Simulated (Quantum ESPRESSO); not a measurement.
**Au (Gold): electron-phonon coupling**

How strong is the electron-phonon coupling in Au (Gold)?

Method: DFT PBE, scalar-relativistic, plane waves, GBRV ultrasoft pseudopotentials, in Quantum ESPRESSO 7.5.

The database entry behind the starting cell differs from later determinations by our own check (0.1 to 0.3 % short, probably kX units), so it need not match the best structure at ambient conditions.

## Step 1: The structure

Symmetry: Fm-3m, No. 225, cubic system. The conventional cell has a = 4.070 Å, b = 4.070 Å, c = 4.070 Å, α = 90.00°, β = 90.00°, γ = 90.00°. Nearest to Au lie 12 Au at 2.88 Å.

As a file:

```cif
data_structure
_symmetry_space_group_name_H-M 'Fm-3m'
_symmetry_Int_Tables_number 225
_cell_length_a 4.0700
_cell_length_b 4.0700
_cell_length_c 4.0700
_cell_angle_alpha 90.000
_cell_angle_beta 90.000
_cell_angle_gamma 90.000
_cell_volume 67.42
loop_
_atom_site_label
_atom_site_type_symbol
_atom_site_symmetry_multiplicity
_atom_site_Wyckoff_symbol
_atom_site_fract_x
_atom_site_fract_y
_atom_site_fract_z
_atom_site_occupancy
Au1 Au 4 a 0.00000 0.00000 0.00000 1
```

## Step 2: A probe with smearing

A cheap run with smearing and empty bands tells whether the crystal has a gap, which decides between fixed occupations and smearing later on.

probe.in

```
&CONTROL
  calculation = 'scf'
  prefix      = 'x'
  outdir      = './tmp'
  pseudo_dir  = './pseudo'
  tprnfor     = .true.
  tstress     = .true.
  verbosity   = 'high'
/
&SYSTEM
  ibrav       = 0
  nat         = 1
  ntyp        = 1
  ecutwfc     = 40.0
  ecutrho     = 240.0
  occupations = 'smearing'
  smearing    = 'gaussian'
  degauss     = 0.01
/
&ELECTRONS
  conv_thr         = 1.0d-07
  mixing_beta      = 0.7
  electron_maxstep = 100
/
ATOMIC_SPECIES
 Au    196.9666  Au.upf
CELL_PARAMETERS angstrom
     0.000000000    2.035000000    2.035000000
     2.035000000    0.000000000    2.035000000
     2.035000000    2.035000000    0.000000000
ATOMIC_POSITIONS crystal
 Au     0.000000000   0.000000000   0.000000000
K_POINTS automatic
 8 8 8 0 0 0
```

On the command line:

```sh
OMP_NUM_THREADS=1 mpirun -n 4 pw.x -nk 4 -in probe.in > probe.out
```

Log:

```text
[banners, grids, parts of the stress and lines that vanish by symmetry left out]
Program PWSCF v.7.5
     Message from routine setup:
     using ibrav=0 with symmetry is DISCOURAGED, use correct ibrav instead
[...]
kinetic-energy cutoff     =      40.0000  Ry
     charge density cutoff     =     240.0000  Ry
     scf convergence threshold =      1.0E-07
[...]
Exchange-correlation= SLA  PW   PBE  PBE
                           (   1   4   3   4   0   0   0)
[...]
48 Sym. Ops., with inversion, found
[...]
(     0          1          0      )
                  (     0          0          1      )
[...]
( -0.0000000  1.0000000  0.0000000 )
                  ( -0.0000000  0.0000000  1.0000000 )
[...]
(     1          0         -1      )
                  (     0          0         -1      )
[...]
(  1.0000000 -0.0000000 -0.0000000 )
                  (  0.0000000 -1.0000000 -0.0000000 )
[...]
(    -1          1          0      )
                  (     0          1         -1      )
[...]
( -1.0000000  0.0000000 -0.0000000 )
                  ( -0.0000000  1.0000000 -0.0000000 )
[...]
number of k points=    29  Gaussian smearing, width (Ry)=  0.0100
[...]
End of self-consistent calculation
[...]
the Fermi energy is    15.8437 ev
!    total energy              =    -114.98314579 Ry
[...]
convergence has been achieved in   6 iterations
[...]
atom    1 type  1   force =     0.00000000    0.00000000    0.00000000
[...]
Total force =     0.000000     Total SCF correction =     0.000000
[...]
total   stress  (Ry/bohr**3)                   (kbar)     P=      113.91
[...]
XML data file, charge density, pseudopotentials, collected wavefunctions

   JOB DONE.
```

It took 1.6 s on 4 MPI ranks of Arm Neoverse V2, shared host; 6.2 s of CPU time.

Read from the output:

```yaml
volume_per_atom: 16.85 Å³
pressure: 11.39 GPa
gap_on_the_k_mesh: 0 eV
```

No gap opens on this mesh, so smearing is kept; the start stands at 11 GPa.

## Step 3: Relaxing the cell and atoms

The relaxation runs at a cutoff a fifth above that of the response, since stress converges more slowly with the basis than frequencies do. Forces and stress are brought to rest with tight thresholds.

relax.in

```
&CONTROL
  calculation   = 'vc-relax'
  prefix        = 'x'
  outdir        = './tmp'
  pseudo_dir    = './pseudo'
  tprnfor       = .true.
  tstress       = .true.
  forc_conv_thr = 2.0d-05
  etot_conv_thr = 1.0d-07
  nstep         = 40
/
&SYSTEM
  ibrav       = 0
  nat         = 1
  ntyp        = 1
  ecutwfc     = 48
  ecutrho     = 288.0
  occupations = 'smearing'
  smearing    = 'mv'
  degauss     = 0.02
/
&ELECTRONS
  conv_thr         = 1.0d-11
  mixing_beta      = 0.7
  electron_maxstep = 100
/
&IONS
/
&CELL
  press_conv_thr = 0.2
/
ATOMIC_SPECIES
 Au    196.9666  Au.upf
CELL_PARAMETERS angstrom
     0.000000000    2.035000000    2.035000000
     2.035000000    0.000000000    2.035000000
     2.035000000    2.035000000    0.000000000
ATOMIC_POSITIONS crystal
 Au     0.000000000   0.000000000   0.000000000
K_POINTS automatic
 16 16 16 0 0 0
```

On the command line:

```sh
OMP_NUM_THREADS=1 mpirun -n 4 pw.x -nk 4 -in relax.in > relax.out
```

Log:

```text
[banners, grids, parts of the stress and lines that vanish by symmetry left out]
[banner, memory and clock lines left out]
Program PWSCF v.7.5

[...]
kinetic-energy cutoff     =      48.0000  Ry
     charge density cutoff     =     288.0000  Ry
     scf convergence threshold =      1.0E-11
[...]
energy convergence thresh.=      1.0E-07
     force convergence thresh. =      2.0E-05
     press convergence thresh. =      2.0E-01
     Exchange-correlation= SLA  PW   PBE  PBE
                           (   1   4   3   4   0   0   0)
[...]
48 Sym. Ops., with inversion, found
[...]
number of k points=   145  Marzari-Vanderbilt smearing, width (Ry)=  0.0200
[...]
c_bands:  1 eigenvalues not converged
     c_bands:  1 eigenvalues not converged
[...]
End of self-consistent calculation
[...]
the Fermi energy is    15.8497 ev
!    total energy              =    -114.98596593 Ry
[...]
convergence has been achieved in   9 iterations
[...]
atom    1 type  1   force =     0.00000000    0.00000000    0.00000000
     Total force =     0.000000     Total SCF correction =     0.000000
[...]
total   stress  (Ry/bohr**3)                   (kbar)     P=      103.08
[...]
number of bfgs steps    =   0
[...]
CELL_PARAMETERS (angstrom)
[...]
ATOMIC_POSITIONS (crystal)
Au               0.0000000000        0.0000000000        0.0000000000
[...]
New effective cutoffs (rho, wfc):  275.89   46.36
[...]
End of self-consistent calculation
[...]
the Fermi energy is    14.6569 ev
!    total energy              =    -114.98824253 Ry
[...]
convergence has been achieved in   6 iterations
[...]
atom    1 type  1   force =     0.00000000    0.00000000    0.00000000
     Total force =     0.000000     Total SCF correction =     0.000000
[...]
total   stress  (Ry/bohr**3)                   (kbar)     P=       12.35
[...]
number of bfgs steps    =   1
[...]
CELL_PARAMETERS (angstrom)
[...]
ATOMIC_POSITIONS (crystal)
Au               0.0000000000        0.0000000000        0.0000000000
[...]
New effective cutoffs (rho, wfc):  274.55   46.14
[...]
End of self-consistent calculation
[...]
the Fermi energy is    14.4964 ev
!    total energy              =    -114.98828434 Ry
[...]
convergence has been achieved in   6 iterations
[...]
atom    1 type  1   force =     0.00000000    0.00000000    0.00000000
     Total force =     0.000000     Total SCF correction =     0.000000
[...]
total   stress  (Ry/bohr**3)                   (kbar)     P=        1.74
[...]
number of bfgs steps    =   2
[...]
CELL_PARAMETERS (angstrom)
[...]
ATOMIC_POSITIONS (crystal)
Au               0.0000000000        0.0000000000        0.0000000000
[...]
New effective cutoffs (rho, wfc):  274.33   46.10
[...]
End of self-consistent calculation
[...]
the Fermi energy is    14.4701 ev
!    total energy              =    -114.98828521 Ry
[...]
convergence has been achieved in   6 iterations
[...]
atom    1 type  1   force =     0.00000000    0.00000000    0.00000000
     Total force =     0.000000     Total SCF correction =     0.000000
[...]
total   stress  (Ry/bohr**3)                   (kbar)     P=        0.03
[...]
number of bfgs steps    =   3
[...]
small trust_radius: resetting bfgs history
[...]
CELL_PARAMETERS (angstrom)
[...]
ATOMIC_POSITIONS (crystal)
Au               0.0000000000        0.0000000000        0.0000000000
[...]
New effective cutoffs (rho, wfc):  274.32   46.10
[...]
End of self-consistent calculation
[...]
the Fermi energy is    14.4697 ev
!    total energy              =    -114.98828521 Ry
[...]
convergence has been achieved in   3 iterations
[...]
atom    1 type  1   force =     0.00000000    0.00000000    0.00000000
     Total force =     0.000000     Total SCF correction =     0.000000
[...]
total   stress  (Ry/bohr**3)                   (kbar)     P=        0.01
[...]
bfgs converged in   5 scf cycles and   4 bfgs steps
[...]
End of BFGS Geometry Optimization
     Final enthalpy           =    -114.9882852122 Ry
     File ./tmp/x.bfgs deleted, as requested
[...]
CELL_PARAMETERS (angstrom)
[...]
ATOMIC_POSITIONS (crystal)
Au               0.0000000000        0.0000000000        0.0000000000
[...]
Final scf calculation at the relaxed structure.
[...]
kinetic-energy cutoff     =      48.0000  Ry
     charge density cutoff     =     288.0000  Ry
     scf convergence threshold =      1.0E-13
[...]
press convergence thresh. =      2.0E-01
     Exchange-correlation= SLA  PW   PBE  PBE
                           (   1   4   3   4   0   0   0)
[...]
48 Sym. Ops., with inversion, found
[...]
number of k points=   145  Marzari-Vanderbilt smearing, width (Ry)=  0.0200
[...]
c_bands:  1 eigenvalues not converged
     c_bands:  3 eigenvalues not converged
[...]
c_bands:  1 eigenvalues not converged
[...]
c_bands:  1 eigenvalues not converged
[...]
End of self-consistent calculation
[...]
the Fermi energy is    14.4697 ev
!    total energy              =    -114.98832625 Ry
[...]
convergence has been achieved in  10 iterations
[...]
atom    1 type  1   force =     0.00000000    0.00000000    0.00000000
     Total force =     0.000000     Total SCF correction =     0.000000
[...]
total   stress  (Ry/bohr**3)                   (kbar)     P=        0.10
[...]
XML data file, charge density, pseudopotentials, collected wavefunctions
```

Run time: 19 s. Hardware: 4 MPI ranks.

Relaxation path:

| step | energy less that of the first step (eV) | largest force (eV/Å) | pressure (GPa) | volume (Å³) |
| --- | --- | --- | --- | --- |
| 1 | 0.0000 | 0.0000 | 10.31 | 16.85 |
| 2 | -0.0310 | 0.0000 | 1.23 | 17.76 |
| 3 | -0.0315 | 0.0000 | 0.17 | 17.89 |
| 4 | -0.0316 | 0.0000 | 0.00 | 17.91 |
| 5 | -0.0316 | 0.0000 | 0.00 | 17.91 |
| 6 | -0.0321 | 0.0000 | 0.01 | 17.91 |

| conventional cell, symmetrised | before | after | change |
| --- | --- | --- | --- |
| a (Å) | 4.070 | 4.153 | +2.0 % |
| b (Å) | 4.070 | 4.153 | +2.0 % |
| c (Å) | 4.070 | 4.153 | +2.0 % |
| volume (Å³/atom) | 16.85 | 17.91 | +6.2 % |

Final coordinates:

```
Au
1.0
     0.00000    2.07654    2.07654
     2.07654    0.00000    2.07654
     2.07654    2.07654    0.00000
Au
1
Cartesian
  0.0000 0.0000 0.0000
```

The last row of the table of steps is pw.x's closing run on a basis chosen anew for the final cell, so its energy can jump.

Read from the output:

* volume per atom: 17.91 Å³
* pressure: 0.01 GPa

The volume changes by +6.2 % from the cell with which this run began.

## Step 4: Ground state

Perturbation theory inherits every error of the wavefunctions, so the threshold is set near the limit of the arithmetic. Smearing stays on, as the first look found no gap above 0.3 eV.

scf.in

```
&CONTROL
  calculation = 'scf'
  prefix      = 'x'
  outdir      = './tmp'
  pseudo_dir  = './pseudo'
  tprnfor     = .true.
  tstress     = .true.
/
&SYSTEM
  ibrav       = 0
  nat         = 1
  ntyp        = 1
  ecutwfc     = 40.0
  ecutrho     = 240.0
  occupations = 'smearing'
  smearing    = 'mv'
  degauss     = 0.02
/
&ELECTRONS
  conv_thr         = 1.0d-12
  mixing_beta      = 0.7
  electron_maxstep = 100
/
ATOMIC_SPECIES
 Au    196.9666  Au.upf
CELL_PARAMETERS angstrom
     0.000000000    2.076541211    2.076541211
     2.076541211    0.000000000    2.076541211
     2.076541211    2.076541211    0.000000000
ATOMIC_POSITIONS crystal
 Au     0.000000000   0.000000000   0.000000000
K_POINTS automatic
 16 16 16 0 0 0
```

On the command line:

```sh
OMP_NUM_THREADS=1 mpirun -n 4 pw.x -nk 4 -in scf.in > scf.out
```

Log:

```text
[banners, grids, parts of the stress and lines that vanish by symmetry left out]
[banner, memory and clock lines left out]
Program PWSCF v.7.5

[...]
kinetic-energy cutoff     =      40.0000  Ry
     charge density cutoff     =     240.0000  Ry
     scf convergence threshold =      1.0E-12
[...]
Exchange-correlation= SLA  PW   PBE  PBE
                           (   1   4   3   4   0   0   0)
[...]
48 Sym. Ops., with inversion, found
[...]
number of k points=   145  Marzari-Vanderbilt smearing, width (Ry)=  0.0200
[...]
c_bands:  1 eigenvalues not converged
[...]
c_bands:  1 eigenvalues not converged
[...]
End of self-consistent calculation
[...]
the Fermi energy is    14.4699 ev
!    total energy              =    -114.98820311 Ry
[...]
convergence has been achieved in   9 iterations
[...]
atom    1 type  1   force =     0.00000000    0.00000000    0.00000000
     Total force =     0.000000     Total SCF correction =     0.000000
[...]
total   stress  (Ry/bohr**3)                   (kbar)     P=        1.16
[...]
XML data file, charge density, pseudopotentials, collected wavefunctions
```

It took 4.6 s on 4 MPI ranks.

Read from the output:

| Property | Result |
| --- | --- |
| pressure | 0.1160 GPa |

The cell stands at 0.12 GPa, close enough for phonons.

## Step 5: Levels on a dense mesh

The coupling is a sum over pairs of states at the Fermi level and needs a much denser mesh than the density does.

scf_fit.in, as its differences from scf.in of step 4:

```diff
@@ -17,5 +17,6 @@
   degauss     = 0.02
+  la2F        = .true.
 /
 &ELECTRONS
-  conv_thr         = 1.0d-12
+  conv_thr         = 1.0d-10
   mixing_beta      = 0.7
@@ -32,2 +33,2 @@
 K_POINTS automatic
- 16 16 16 0 0 0
+ 48 48 48 0 0 0
```

On the command line:

```sh
OMP_NUM_THREADS=1 mpirun -n 4 pw.x -nk 4 -in scf_fit.in > scf_fit.out
```

Log:

```text
[banners, grids, parts of the stress and lines that vanish by symmetry left out]
[banner, memory and clock lines left out]
Program PWSCF v.7.5

[...]
kinetic-energy cutoff     =      40.0000  Ry
     charge density cutoff     =     240.0000  Ry
     scf convergence threshold =      1.0E-10
[...]
Exchange-correlation= SLA  PW   PBE  PBE
                           (   1   4   3   4   0   0   0)
[...]
48 Sym. Ops., with inversion, found
[...]
number of k points=  2769  Marzari-Vanderbilt smearing, width (Ry)=  0.0200
[...]
c_bands:  1 eigenvalues not converged
     c_bands:  1 eigenvalues not converged
     c_bands:  1 eigenvalues not converged
     c_bands:  1 eigenvalues not converged
[...]
c_bands:  1 eigenvalues not converged
[...]
c_bands:  1 eigenvalues not converged
[...]
End of self-consistent calculation
[...]
the Fermi energy is    14.5345 ev
!    total energy              =    -114.98828994 Ry
[...]
convergence has been achieved in   8 iterations
[...]
atom    1 type  1   force =     0.00000000    0.00000000    0.00000000
     Total force =     0.000000     Total SCF correction =     0.000000
[...]
total   stress  (Ry/bohr**3)                   (kbar)     P=        1.49
[...]
XML data file, charge density, pseudopotentials, collected wavefunctions
```

The job ended after 57 s (4 MPI ranks; 3.8 min of CPU time).

Read from the output:

```yaml
pressure: 0.149 GPa
```

## Step 6: Ground state

The run on the dense mesh left its levels for the electron-phonon sums; ph.x needs the ground state on the coarse mesh, so pw.x runs once more in the same folder.

scf.in is that of step 4.

On the command line:

```sh
OMP_NUM_THREADS=1 mpirun -n 4 pw.x -nk 4 -in scf.in > scf.out
```

Log:

```text
[banners, grids, parts of the stress and lines that vanish by symmetry left out]
[banner, memory and clock lines left out]
Program PWSCF v.7.5

[...]
kinetic-energy cutoff     =      40.0000  Ry
     charge density cutoff     =     240.0000  Ry
     scf convergence threshold =      1.0E-12
[...]
Exchange-correlation= SLA  PW   PBE  PBE
                           (   1   4   3   4   0   0   0)
[...]
48 Sym. Ops., with inversion, found
[...]
number of k points=   145  Marzari-Vanderbilt smearing, width (Ry)=  0.0200
[...]
c_bands:  1 eigenvalues not converged
[...]
c_bands:  1 eigenvalues not converged
[...]
End of self-consistent calculation
[...]
the Fermi energy is    14.4699 ev
!    total energy              =    -114.98820311 Ry
[...]
convergence has been achieved in   9 iterations
[...]
atom    1 type  1   force =     0.00000000    0.00000000    0.00000000
     Total force =     0.000000     Total SCF correction =     0.000000
[...]
total   stress  (Ry/bohr**3)                   (kbar)     P=        1.16
[...]
XML data file, charge density, pseudopotentials, collected wavefunctions
```

Run time: 4.6 s. Hardware: 4 MPI ranks.

Read from the output:

```yaml
pressure: 0.1160 GPa
```

[end of part 1 of 3]

[Host names and launcher messages were left out of these logs when they were recorded.]

[Logs are printed without paths, hosts, clocks, repeated set-up lines and the standing remarks that a program may print on its own settings, such as how far it seeks lower states.]

[Hosts, paths, dates, database ids (printed as entryN), source tags and the programs' standing remarks are cut or masked in the printed files.]
